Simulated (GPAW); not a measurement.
Computed results, one entry a study.

```
Geometry or basis: what sets the conductance of a Mo chain with one H atom in li
1.0
     9.00000    0.00000    0.00000
     0.00000    9.00000    0.00000
     0.00000    0.00000   36.51280
Mo H
16 1
Direct
  0.50000 0.50000 0.03081
  0.50000 0.50000 0.09243
  0.50000 0.50000 0.15406
  0.50000 0.50000 0.21568
  0.50000 0.50000 0.27730
  0.50000 0.50000 0.33892
  0.50000 0.50000 0.40054
  0.50000 0.50000 0.45516
  0.50000 0.50000 0.54484
  0.50000 0.50000 0.59946
  0.50000 0.50000 0.66108
  0.50000 0.50000 0.72270
  0.50000 0.50000 0.78432
  0.50000 0.50000 0.84594
  0.50000 0.50000 0.90757
  0.50000 0.50000 0.96919
  0.50000 0.50000 0.50000
# method: GPAW LCAO, PAW setups; Landauer transmission from Green's functions with principal layers (ASE), zero bias (and 2 further levels or steps)
# program: GPAW 26.7.0
# settings of one run: DZP basis, PBE, grid spacing 0.2 Å, smearing width 0.1 eV, energies (-2, 2, 0.025) eV, broadening 0.0001 eV, 1×1×2 SCF mesh, 10 k-points along the leads, period 11.25 Å, temperature 300 K, bias (0.1, 0.2, 0.5, 1, 1.5, 2) V
# cost: 7 runs, 43 min in all on 1 thread of Arm Neoverse V1, shared host (the runs of this entry)
# notes: The leads kept an estimated spacing and the cell its length, so the junction may be under some tension or compression. The geometry comes from the orbital basis, which tends to overbind, and kept the symmetry of the start, so a structure of lower symmetry may lie lower. The run had no spin polarisation, so a magnetic state, which chains and small molecules with open shells often have, wasn’t tested. The currents use the zero-bias T(E) throughout, which holds only while the bias is small against the distance to the nearest feature.
# conductance: 0.736 G₀
# transmission at the Fermi level, mean of the spins: 0.736
```

[Logs are printed without paths, hosts, clocks, repeated set-up lines and the standing remarks that a program may print on its own settings, such as how far it seeks lower states.]

[Hosts, paths, dates, database ids (printed as entryN), source tags and the programs' standing remarks are cut or masked in the printed files.]
